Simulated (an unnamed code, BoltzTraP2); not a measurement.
# Carriers in RbZnCl3 (invented, perovskite type)

How do electrons and holes move in RbZnCl3 (invented, perovskite type)? Find the band edges, their curvature and the transport coefficients against doping.

Method: DFT PBEsol, scalar-relativistic, plane waves, PAW, in the unnamed code.

## Step 1: The starting structure

Symmetry: Pm-3m, No. 221, cubic system. Conventional cell: a = 5.100 Å, b = 5.100 Å, c = 5.100 Å, α = 90.00°, β = 90.00°, γ = 90.00°. Rb has 12 Cl at 3.61 Å nearest. Zn has 6 Cl at 2.55 Å nearest. Nearest to Cl lie 2 Zn at 2.55 Å and 4 Rb at 3.61 Å. Farther neighbours and most contacts between anions are not listed.

## Step 2: A first look on a coarse mesh

A cheap first run: it tells metal from semiconductor and sets the mesh and the occupations of what follows.

The input, input.yaml:

```yaml
crystal:
  lattice:
    - [5.1, 0.0, 0.0]
    - [0.0, 5.1, 0.0]
    - [0.0, 0.0, 5.1]
  atoms:
    - { symbol: Rb, position: [0.0, 0.0, 0.0] }
    - { symbol: Zn, position: [0.5, 0.5, 0.5] }
    - { symbol: Cl, position: [0.5, 0.5, 0.0] }
    - { symbol: Cl, position: [0.5, 0.0, 0.5] }
    - { symbol: Cl, position: [0.0, 0.5, 0.5] }
kpoints:
  mp_grid: { grid: [4, 4, 4] }
hamiltonian:
  xc: pbesol
scf:
  occupations: { method: gaussian, width: 0.1 }
output:
  forces: true
  stress: true
  eigenvalues: true
```

On the command line:

```bash
> dft run input.yaml --threads 4 --pin off --max-ram 9216MiB --backend cpu --events-out ev --progress --plain --runs-dir out
```

Numbers of over 12 decimals in the logs are rounded to 6 here.

The log of the run:

```text
Engine: dft, x86_64-unknown-linux-gnu
Pseudopotentials: kind: paw
Pseudopotential: Rb, paw, valence charge 9, recommended cutoff 420 eV (normal), Rb.paw
Pseudopotential: Zn, paw, valence charge 12, recommended cutoff 420 eV (normal), Zn.paw
Pseudopotential: Cl, paw, valence charge 7, recommended cutoff 420 eV (normal), Cl.paw
Functional definition: PBEsol
  exchange = pbesol_x
  correlation = pbesol_c
Crystal: 5 atoms, lattice volume = 132.651 Å³
Basis set: ecut = 420 eV, 2553 PW (Γ), exchange–correlation on 72×72×72 points (8 copies of the dense FFT grid, shifted against one another)
Bands: 26, of which v1, the nominal top of the filled ones, is band 21 counted from 1 (20 counted from 0)
Symmetry: 48 space group operations
Space group: Pm-3m (ITA 221), of the structure as read, at distance tolerance 5.1e-5 Å
k-points: 10 of 64
Non-local potential: Rb, projectors of the file, l = 0: 3, l = 1: 2, l = 2: 2
Non-local potential: Zn, projectors of the file, l = 0: 2, l = 1: 2, l = 2: 3, l = 3: 1
Non-local potential: Cl, projectors of the file, l = 0: 2, l = 1: 2, l = 2: 2
PAW form: soft (Blöchl's): semilocal exchange-correlation on the pseudo side does not see the compensation charge
PAW frozen core: Rb, regenerated for the run's functional, and the local potential with it (the file was generated under x = pbe(κ = 0.804, μ = 0.219515), c = pbe(β = 0.066725))
PAW frozen core: Zn, regenerated for the run's functional, and the local potential with it (the file was generated under x = pbe(κ = 0.804, μ = 0.219515), c = pbe(β = 0.066725))
PAW frozen core: Cl, regenerated for the run's functional, and the local potential with it (the file was generated under x = pbe(κ = 0.804, μ = 0.219515), c = pbe(β = 0.066725))
PAW one-centre angular grid: Rb, 110 points (default); XC on 64 Gauss nodes
PAW one-centre angular grid: Zn, 590 points (default); XC on 64 Gauss nodes
PAW one-centre angular grid: Cl, 110 points (default); XC on 64 Gauss nodes
Initial density: superposition of atomic densities (neutral atoms: chi_scale 0, normalization atom), corrected by the library's trained network
Initial wavefunctions: pseudopotential atomic-orbital guess
Functional: x = pbesol(κ = 0.804, μ = 0.123457), c = pbesol(β = 0.046)
SCF iter   1: F=—  HF=-9687.319818 eV  |F-HF|=—  |Δ(HF+E_count)|=         —  Δρ=4.03e-3  dr2=2.96e-2  ethr=1.77e-3  ⟨swp⟩=8.5  Hψ=1356  notcnv=0
preconditioner: auto → Resta (q_TF=auto, 2.252 Å⁻¹)  ε∞=3.9  [insulator: Δε(μ)=0.976 eV  Ē_g=12.040 eV  σ=0.100 eV  W_gap=1.00  n_scr=26 (ndim 8)  ℏωp=20.4 eV  f_vac=0.032  D(μ)=0.00/eV (n_scr^D=0)  ε∞_Penn≈3.9]
SCF iter   2: F=—  HF=-9687.311083 eV  |F-HF|=—  |Δ(HF+E_count)|=   8.74e-3  Δρ=1.47e-3  dr2=4.07e-3  ethr=7.06e-5  ⟨swp⟩=2.6  Hψ=522  notcnv=0
SCF iter   3: F=—  HF=-9687.310389 eV  |F-HF|=—  |Δ(HF+E_count)|=   6.94e-4  Δρ=5.93e-4  dr2=3.01e-4  ethr=9.70e-6  ⟨swp⟩=2.1  Hψ=376  notcnv=0
SCF iter   4: F=—  HF=-9687.310396 eV  |F-HF|=—  |Δ(HF+E_count)|=   6.98e-6  Δρ=2.50e-4  dr2=6.33e-5  ethr=7.16e-7  ⟨swp⟩=2.0  Hψ=349  notcnv=0
SCF iter   5: F=—  HF=-9687.310390 eV  |F-HF|=—  |Δ(HF+E_count)|=   5.99e-6  Δρ=7.10e-5  dr2=7.83e-6  ethr=1.51e-7  ⟨swp⟩=2.1  Hψ=350  notcnv=0
SCF iter   6: F=—  HF=-9687.310397 eV  |F-HF|=—  |Δ(HF+E_count)|=   6.82e-6  Δρ=1.32e-5  dr2=3.77e-7  ethr=1.86e-8  ⟨swp⟩=2.0  Hψ=421  notcnv=0
SCF iter   7: F=-9687.310397 eV  HF=-9687.310397 eV  |F-HF|=4.98e-10  |Δ(HF+E_count)|=   2.60e-7  Δρ=2.69e-6  dr2=1.94e-8  ethr=2.38e-10  ⟨swp⟩=9.7  Hψ=1242  notcnv=0
SCF 1 converged in 7 iterations: F = -9687.310397 eV  dr2 = 1.94e-8
  greatest PAW one-centre occupation: 0.988 electrons in one spin orbital (limit 2), on the Zn atom at site 1 (counted from 0), in its partial waves of l = 2
SCF converged after 7 iterations
Free energy (F): -9687.310397 eV
Harris-Foulkes:  -9687.310397 eV  (|F-HF|=4.98e-10)
Internal energy: -9687.310397 eV  (E = F + TS)
E sigma→0 (E₀):  -9687.310397 eV
Fermi energy:    2.859198 eV
--- Per-component energies (eV) ---
  E_band       = -156.394291
  E_kinetic    = 802.390890
  E_local      = -3437.144406  (includes V_loc(G=0)·N_el)
  E_nonlocal   = 881.994781
  E_hartree    = 1290.609059
  E_xc         = -579.603507
  E_vxc        = -548.753270  (∫ρ·V_xc dr)
  E_paw        = -6291.246004  (= ΣΔE_a)
  E_vpaw       = -436.103269  (= ΣTr[D̂ρ^β])
  E_aug_tail   = -0.000090  (compensation charges beyond the density's cutoff)
  E_ewald      = -2355.467443
  E_core_change = 1.156322  (= ΣΔE_core)
  E_smearing   = -0.000000  (= −TS)
  E_closure    = -0.000000  (closes the sum)
  Σ components = -9687.310397   (vs F -9687.310397, Δ=0.00e0)
--- Forces (eV/Å), atoms counted from 1 ---
  atom   1  Rb    -0.00000000     0.00000000    -0.00000000
  atom   2  Zn    -0.00000000    -0.00000000    -0.00000000
  atom   3  Cl     0.00000000     0.00000000    -0.00000000
  atom   4  Cl    -0.00000000    -0.00000000     0.00000000
  atom   5  Cl     0.00000000     0.00000000    -0.00000000
  max |Σ_I F_I| component: 7.89e-30 eV/Å
--- Stress (GPa, compression-positive) ---
       -3.756840       0.000000       0.000000
       -0.000000      -3.756840       0.000000
        0.000000       0.000000      -3.756840
  P = ⅓ Tr σ = -3.7568 GPa (-37.568 kbar)
--- Band table (eV; the first three rows and the last of 10) ---
  k-point 0: bands = [... 17 lower, 1.6385, 1.9053, 1.9053, 1.9053, 3.3926, 7.8441, 9.1709, 9.1709, ... 1 higher]
  k-point 1: bands = [... 17 lower, 1.5525, 1.5525, 1.8120, 1.8120, 4.6507, 8.5785, 9.6359, 9.7797, ... 1 higher]
  k-point 2: bands = [... 17 lower, 1.4508, 1.4508, 1.7312, 1.7312, 6.1104, 9.6564, 10.2044, 10.2549, ... 1 higher]
  k-point 9: bands = [... 17 lower, 2.0868, 2.3103, 2.3103, 2.3103, 8.2956, 8.2956, 8.2956, 9.3098, ... 1 higher]
```

The job ended after 5.3 s (4 threads of Intel Xeon Platinum 8259CL at 2.50GHz (Skylake/Cascade Lake), shared host; peak memory 0.47 GiB; 8 s of CPU time).

A gap read on the k-mesh alone can miss the band edges.

Numbers from this step:

```yaml
free_energy: -9687.3104 eV
pressure: -3.757 GPa
energy_per_atom: -1937.4621 eV
volume_per_atom: 26.53 Å³
vbm_k: -0.5, -0.5, -0.5
cbm_k: 0, 0, 0
gap_on_the_ground_state_mesh: 1.082 eV
direct_gap_on_the_ground_state_mesh: 1.487 eV
```

The cell starts stretched (-3.8 GPa), and the mesh shows a gap of 1.08 eV.

## Step 3: Relaxing the structure

Gaps and masses hang on the geometry, which is therefore relaxed at this level first.

input.yaml, the sections that differ from step 2:

```yaml
kpoints:
  mp_grid: { grid: [6, 6, 6] }
scf:
  occupations: { method: gaussian, width: 0.02 }
output:
  forces: true
  stress: true
  eigenvalues: true
  write_density: true
  write_potential: true
  elf: true
  volumetric_format: npy
relax:
  adjacent_minimum: "off"
  f_tol: 0.005
  max_steps: 80
  cell: { stress_tol: 0.05 }
# crystal, hamiltonian: as in step 2
```

The log of the run:

```text
[...]
Crystal: 5 atoms, lattice volume = 132.651 Å³
Basis set: ecut = 420 eV, 2553 PW (Γ), exchange–correlation on 72×72×72 points (8 copies of the dense FFT grid, shifted against one another)
Bands: 26, of which v1, the nominal top of the filled ones, is band 21 counted from 1 (20 counted from 0)
Symmetry: 48 space group operations
[...]
k-points: 20 of 216
[...]
SCF iter   1: F=—  HF=-9687.320729 eV  |F-HF|=—  |Δ(HF+E_count)|=         —  Δρ=4.06e-3  dr2=3.03e-2  ethr=1.77e-3  ⟨swp⟩=9.4  Hψ=2794  notcnv=0
[...]
SCF iter   7: F=-9687.311309 eV  HF=-9687.311309 eV  |F-HF|=2.12e-9  |Δ(HF+E_count)|=   1.39e-7  Δρ=2.58e-6  dr2=1.66e-8  ethr=2.38e-10  ⟨swp⟩=13.8  Hψ=4114  notcnv=0
SCF 1 converged in 7 iterations: F = -9687.311309 eV  dr2 = 1.66e-8
[...]
relax step   1: F+E_penalty+E_count = -9687.31130892 eV  Δ(F+E_penalty+E_count) = +0.000e0 eV  max|allowed force component| = 4.306e-29 eV/Å  Δτ_max = 0.0000 Å  P = -3.754 GPa  Ω = 132.651 Å³  (7 SCF iters, dr2 threshold 1.00e-7 eV, accepted)
Crystal: 5 atoms, lattice volume = 122.718 Å³
Basis set: ecut = 420 eV, 2373 PW (Γ), exchange–correlation on 72×72×72 points (8 copies of the dense FFT grid, shifted against one another)
[...]
iter 1 solved again at ethr=3.37e-5 eV; its pass at ethr=3.10e-3 eV (dr2=1.42e-2 eV) is discarded
[...]
SCF iter   6: F=-9687.484742 eV  HF=-9687.484741 eV  |F-HF|=3.97e-7  |Δ(HF+E_count)|=   1.86e-6  Δρ=2.37e-5  dr2=3.78e-7  ethr=1.19e-9  ⟨swp⟩=11.9  Hψ=4386  notcnv=0
SCF 2 converged in 6 iterations: F = -9687.484742 eV  dr2 = 3.78e-7
relax step   2: F+E_penalty+E_count = -9687.48474157 eV  Δ(F+E_penalty+E_count) = -1.734e-1 eV  max|allowed force component| = 1.757e-29 eV/Å  Δτ_max = 0.0000 Å  P = -1.620 GPa  Ω = 122.718 Å³  energy of the carried Pulay correction = +1.281e-3 eV  (6 SCF iters, dr2 threshold 5.00e-7 eV, accepted)
Crystal: 5 atoms, lattice volume = 116.121 Å³
Basis set: ecut = 420 eV, 2301 PW (Γ), exchange–correlation on 72×72×72 points (8 copies of the dense FFT grid, shifted against one another)
[...]
SCF iter   6: F=-9687.510923 eV  HF=-9687.510923 eV  |F-HF|=1.12e-7  |Δ(HF+E_count)|=   9.03e-7  Δρ=1.50e-5  dr2=1.36e-7  ethr=1.19e-9  ⟨swp⟩=11.5  Hψ=4251  notcnv=0
SCF 3 converged in 6 iterations: F = -9687.510923 eV  dr2 = 1.36e-7
  Residual-converged pass: ⟨swp⟩=1.1  Hψ=601  notcnv=0  max |occ|·‖R‖ = 7.0e-9 eV (tolerance 1.0e-8 eV)  dr2=1.36e-7  dr2_onsite=1.17e-7  max |Δocc| = 0.0e0
relax step   3: F+E_penalty+E_count = -9687.51092329 eV  Δ(F+E_penalty+E_count) = -2.618e-2 eV  max|allowed force component| = 1.411e-29 eV/Å  Δτ_max = 0.0000 Å  P = +0.509 GPa  Ω = 116.121 Å³  energy of the carried Pulay correction = +2.189e-3 eV  (6 SCF iters, dr2 threshold 5.00e-7 eV, accepted)
[...]
relax step   4: F+E_penalty+E_count = -9687.51288143 eV  Δ(F+E_penalty+E_count) = -1.958e-3 eV  max|allowed force component| = 2.945e-30 eV/Å  Δτ_max = 0.0000 Å  P = -0.043 GPa  Ω = 117.634 Å³  energy of the carried Pulay correction = +1.977e-3 eV  (5 SCF iters, dr2 threshold 5.00e-7 eV, accepted)
[...]
SCF iter   6: F=-9687.511004 eV  HF=-9687.511004 eV  |F-HF|=1.46e-11  |Δ(HF+E_count)|=  4.46e-10  Δρ=1.13e-7  dr2=1.47e-11  ethr=1.00e-12  ⟨swp⟩=6.2  Hψ=2641  notcnv=0
SCF 5 converged in 6 iterations: F = -9687.511004 eV  dr2 = 1.47e-11
relax step   5: F+E_penalty+E_count = -9687.51100410 eV  Δ(F+E_penalty+E_count) = +1.877e-3 eV  max|allowed force component| = 1.638e-29 eV/Å  Δτ_max = 0.0000 Å  P = -0.046 GPa  Ω = 117.634 Å³  stress off target by 4.55e-2 GPa  SCF on the basis re-selected at this cell (its energy is not comparable with the rows above)  (6 SCF iters)
basis re-selected at this cell: Δ(F+E_penalty+E_count) = +1.877e-3 eV, ΔP = -0.003 GPa vs the last step (what re-selecting the basis moved, of the pressure what is left beyond the Pulay correction that the steps carried, after the strain that the cell walked since its last selection, with what the two solves' SCF thresholds leave and, on support functions, any second-order correction that the steps lacked; it is no m [...]
SCF converged after 6 iterations
Free energy (F): -9687.511004 eV
[...]
Internal energy: -9687.511004 eV  (E = F + TS)
E sigma→0 (E₀):  -9687.511004 eV
Fermi energy:    4.245363 eV
[...]
--- Stress (GPa, compression-positive) ---
       -0.045526      -0.000000      -0.000000
       -0.000000      -0.045526       0.000000
       -0.000000       0.000000      -0.045526
  P = ⅓ Tr σ = -0.0455 GPa (-0.455 kbar)
--- Band table (eV; the first three rows and the last of 20) ---
  k-point 0: bands = [... 17 lower, 2.6708, 3.0562, 3.0562, 3.0562, 4.9872, 9.2575, 10.1865, 10.1865, ... 1 higher]
  k-point 1: bands = [... 17 lower, 2.6231, 2.6674, 2.9929, 2.9929, 5.6553, 9.6616, 10.4498, 10.5305, ... 1 higher]
  k-point 2: bands = [... 17 lower, 2.5300, 2.5300, 2.8668, 2.8668, 7.0401, 10.6045, 11.1110, 11.3381, ... 1 higher]
  k-point 19: bands = [... 17 lower, 3.4608, 3.5032, 3.5032, 3.5032, 9.6678, 9.6678, 9.6678, 10.5778, ... 1 higher]
--- Relaxed structure (4 steps of the walk, 4 accepted, 1 SCFs on fresh bases) ---
  F+E_penalty+E_count = -9687.51100410 eV   max|allowed force component| = 1.638e-29 eV/Å   (the final SCF, on the basis selected at the relaxed cell)
  cell:  # Å, volume = 117.6335 Å³
    - [4.899785, 0, 0]
    - [0, 4.899785, 0.0]
    - [0, 0.0, 4.899785]
  atoms:
    - { symbol: Rb, position: [0, 0, 0] }
    - { symbol: Zn, position: [0.5, 0.5, 0.5] }
    - { symbol: Cl, position: [0.5, 0.5, 0] }
    - { symbol: Cl, position: [0.5, 0, 0.5] }
    - { symbol: Cl, position: [0, 0.5, 0.5] }
```

The job ended after 10 s (4 threads; peak memory 0.56 GiB; 36 s of CPU time).

Step by step:

| step | energy less that of the first step (eV) | largest force component (eV/Å) | pressure (GPa) | volume (Å³) |
| --- | --- | --- | --- | --- |
| 1 | 0.0000 | 0.0000 | -3.75 | 132.65 |
| 2 | -0.1734 | 0.0000 | -1.62 | 122.72 |
| 3 | -0.1996 | 0.0000 | 0.51 | 116.12 |
| 4 | -0.2016 | 0.0000 | -0.04 | 117.63 |
| 5* | -0.1997 | 0.0000 | -0.05 | 117.63 |

Relaxation steps marked * repeat the geometry before them on a plane-wave basis chosen anew for their cell, so energy and pressure can jump there.

Forces are held to the 48 operations that the run works with; a distortion that breaks them can't arise in this run.

| conventional cell, symmetrised | before | after | change |
| --- | --- | --- | --- |
| a (Å) | 5.100 | 4.900 | -3.9 % |
| b (Å) | 5.100 | 4.900 | -3.9 % |
| c (Å) | 5.100 | 4.900 | -3.9 % |
| volume (Å³/atom) | 26.53 | 23.53 | -11.3 % |

Final coordinates:

```xyz
5
Lattice="4.8998 0.0000 0.0000 0.0000 4.8998 0.0000 0.0000 0.0000 4.8998" Properties=species:S:1:pos:R:3 pbc="T T T"
Rb    0.0000    0.0000    0.0000
Zn    2.4499    2.4499    2.4499
Cl    2.4499    2.4499    0.0000
Cl    2.4499    0.0000    2.4499
Cl    0.0000    2.4499    2.4499
```

Numbers from this step:

- free energy: -9687.5110 eV
- pressure: -0.04553 GPa
- energy per atom: -1937.5022 eV
- volume per atom: 23.53 Å³
- gap on the ground-state mesh: 1.484 eV
- direct gap on the ground-state mesh: 1.931 eV

ELF in the ac plane at fractional y = 0.500, with atoms of Zn and Cl within 0.2 Å of it. It is the smooth field of the valence electrons, not physical close to the nuclei.

Values, 14 rows by 14 columns, each cell a mean:
```
0.01 0.02 0.16 0.57 0.83 0.86 0.68 0.56 0.79 0.87 0.75 0.37 0.06 0.01
0.08 0.04 0.06 0.29 0.69 0.83 0.82 0.81 0.83 0.79 0.53 0.16 0.04 0.06
0.45 0.28 0.09 0.09 0.33 0.60 0.70 0.72 0.67 0.50 0.20 0.07 0.16 0.37
0.79 0.68 0.38 0.12 0.11 0.21 0.26 0.27 0.25 0.17 0.09 0.20 0.53 0.75
0.88 0.85 0.70 0.33 0.11 0.13 0.14 0.13 0.14 0.11 0.17 0.50 0.79 0.87
0.74 0.82 0.80 0.50 0.15 0.12 0.04 0.02 0.07 0.14 0.25 0.67 0.83 0.79
0.38 0.70 0.81 0.54 0.16 0.09 0.01 0.00 0.02 0.13 0.27 0.72 0.81 0.56
0.57 0.76 0.81 0.53 0.15 0.10 0.02 0.01 0.04 0.14 0.26 0.70 0.82 0.68
0.86 0.86 0.77 0.42 0.13 0.14 0.10 0.09 0.12 0.13 0.21 0.60 0.83 0.86
0.86 0.79 0.55 0.20 0.10 0.13 0.15 0.16 0.15 0.11 0.11 0.33 0.69 0.83
0.64 0.46 0.18 0.07 0.20 0.42 0.53 0.54 0.50 0.33 0.12 0.09 0.29 0.57
0.21 0.11 0.05 0.18 0.55 0.77 0.81 0.81 0.80 0.70 0.38 0.09 0.06 0.16
0.02 0.02 0.11 0.46 0.79 0.86 0.76 0.70 0.82 0.85 0.68 0.28 0.04 0.02
0.01 0.02 0.21 0.64 0.86 0.86 0.57 0.38 0.74 0.88 0.79 0.45 0.08 0.01
```
Columns run along a (4.9 Å), rows up along c (4.9 Å). Atoms in or near the plane, at fractional coordinates: Zn at (0.50, 0.50), Cl at (0.50, 0.00), Cl at (0.00, 0.50).

Valence density in the ac plane at fractional y = 0.500, with atoms of Zn and Cl within 0.2 Å of it. It is the smooth field of the valence electrons, not physical close to the nuclei.

Ten steps, logarithmic in the rise over the least value, from '0' (0 e/Å³) to '9' (28 e/Å³), each cell a mean:
```
00002333431000
00001233321000
00000122210000
11000111100011
32110122210123
44211367521234
23321489721233
34311378621233
43211234311123
21100111100012
00000112110000
00001233210000
00001343421000
00002432431000
```
Columns run along a (4.9 Å), rows up along c (4.9 Å). Atoms in or near the plane, at fractional coordinates: Zn at (0.50, 0.50), Cl at (0.50, 0.00), Cl at (0.00, 0.50).

Electrostatic potential energy in the ac plane at fractional y = 0.500, with atoms of Zn and Cl within 0.2 Å of it. With pseudopotentials it is smooth inside the atoms' cores, unlike the true potential.

Values in eV, 14 rows by 14 columns, each cell a mean:
```
 10  10  10   9   3 -22 -43 -45 -37  -8   7  10  10  10
 10  10  10   9   7  -5 -22 -27 -16   2   8  10  10  10
  9  10  10  10   8   5   0  -2   2   7   9  10  10  10
  6   7   9   9   8   5   3   2   4   6   8   9   8   7
-12  -4   5   7   5  -2 -12 -15  -8   2   6   7   2  -8
-41 -29  -6   4   1 -18 -30 -33 -26  -8   4   2 -16 -37
-46 -41 -14   2  -3 -25 -38 -41 -33 -15   2  -2 -27 -45
-45 -36 -10   3  -1 -22 -35 -38 -30 -12   3   0 -22 -43
-28 -15   1   6   4  -9 -22 -25 -18  -2   5   5  -5 -22
  2   5   8   8   7   4  -1  -3   1   5   8   8   7   3
  9   9  10   9   8   6   3   2   4   7   9  10   9   9
 10  10  10  10   8   1 -10 -14  -6   5   9  10  10  10
 10  10  10   9   5 -15 -36 -41 -29  -4   7  10  10  10
 10  10  10   9   2 -28 -45 -46 -41 -12   6   9  10  10
```
Columns run along a (4.9 Å; values clipped at the 3rd and 97th percentile), rows up along c (4.9 Å). Atoms in or near the plane, at fractional coordinates: Zn at (0.50, 0.50), Cl at (0.50, 0.00), Cl at (0.00, 0.50).

## Step 4: Relaxing the structure

This relaxation starts from the cell in which the run before ended, with a plane-wave basis chosen for that cell.

Changes to input.yaml since step 3:

```diff
@@ -2,5 +2,5 @@
   lattice:
-    - [5.1, 0.0, 0.0]
-    - [0.0, 5.1, 0.0]
-    - [0.0, 0.0, 5.1]
+    - [4.8997854078, 0.0, 0.0]
+    - [0.0, 4.8997854078, 0.0]
+    - [0.0, 0.0, 4.8997854078]
   atoms:
```

The log of the run:

```text
[...]
Crystal: 5 atoms, lattice volume = 117.634 Å³
Basis set: ecut = 420 eV, 2325 PW (Γ), exchange–correlation on 72×72×72 points (8 copies of the dense FFT grid, shifted against one another)
Bands: 26, of which v1, the nominal top of the filled ones, is band 21 counted from 1 (20 counted from 0)
Symmetry: 48 space group operations
[...]
k-points: 20 of 216
[...]
--- Relaxed structure (1 steps of the walk, 1 accepted, 1 SCFs on fresh bases) ---
[...]
cell:  # Å, volume = 117.6335 Å³
    - [4.8997854078, 0.0, 0.0]
    - [0.0, 4.8997854078, 0.0]
    - [0.0, 0.0, 4.8997854078]
  atoms:
    - { symbol: Rb, position: [0.0, 0.0, 0.0] }
    - { symbol: Zn, position: [0.5, 0.5, 0.5] }
    - { symbol: Cl, position: [0.5, 0.5, 0.0] }
    - { symbol: Cl, position: [0.5, 0.0, 0.5] }
    - { symbol: Cl, position: [0.0, 0.5, 0.5] }
[key lines of the parts left out:]
SCF converged after 6 iterations
Free energy (F): -9687.511004 eV
Fermi energy:    4.245365 eV
P = ⅓ Tr σ = -0.0455 GPa (-0.455 kbar)
```

Run time: 3.9 s. Hardware: 4 threads; peak memory 0.52 GiB; 13 s of CPU time.

Little changed from the start: no atom moved by 0.005 Å and no cell edge by 0.1 %.

This step gave:

```yaml
pressure: -0.04552 GPa
```

(Part 1 of 3 ends here.)

[Launcher and loader lines and one remark on files are left out of these logs.]

[Logs are printed without paths, hosts, clocks, repeated set-up lines and the standing remarks that a program may print on its own settings, such as how far it seeks lower states.]

[Hosts, paths, dates, database ids (printed as entryN), source tags and the programs' standing remarks are cut or masked in the printed files.]
